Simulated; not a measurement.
Two G0W0 runs on TeMoS (2H monolayer).

The cell holds 3 atoms: 1 Mo, 1 S and 1 Te. Its edges and angles: a = 3.327 Å, b = 3.327 Å, c = 30.000 Å, α = 90.0°, β = 90.0°, γ = 120.0°. Vacuum lies along c.

```
Mo S Te
1.0
     3.32677    0.00000    0.00000
    -1.66338    2.88107    0.00000
     0.00000    0.00000   30.00000
Mo S Te
1 1 1
Direct
  0.33333 0.66667 0.50720
  0.66667 0.33333 0.55651
  0.66667 0.33333 0.44349
```

The structure was relaxed with PBE-D3(BJ). The runs that relaxed it are not among those shown. Spin-orbit coupling is left out unless a run names it.

The first (start PBE, 6×6×1 mesh, 342 empty bands, screening to 65 eV, PAW set soft_1 files; 8 threads of Arm Neoverse N1, shared host) gave, on its mesh: starting gap 1.19 eV, G0W0 gap 1.81 eV, mean of 1 + 4πα/V (set by the cell height) 3.62, 2.5 min.

Question: The second changes empty bands from 342 to 141 and screening cutoff (eV) from 65.0 to 36. What does it give?

It gave: starting gap 1.19 eV, G0W0 gap 1.81 eV, mean of 1 + 4πα/V (set by the cell height) 3.64, 34 s. The G0W0 gap moves by +0.004 eV, +0.00 eV from the start and +0.004 eV from the correction. Σc changes by +0.29 eV at the valence top and +0.30 eV at the conduction bottom, and Σx − Vxc between them by +0.0001 eV.

Limits: not at the basis limit; coarse mesh for a sheet; no spin-orbit coupling.

[Paths, hosts, dates, memory and timing lines, banners, echoed tables and standing remarks are left out of the program output.]

[Logs are printed without paths, hosts, clocks, repeated set-up lines and the standing remarks that a program may print on its own settings, such as how far it seeks lower states.]

[Runs of the session that timed out or met a known fault of the program may be left out.]

[Cells called generated may have been cut or substituted from an entry of the Crystallography Open Database or the Materials Project.]

[Hosts, paths, dates, database ids (printed as entryN), source tags and the programs' standing remarks are cut or masked in the printed files.]
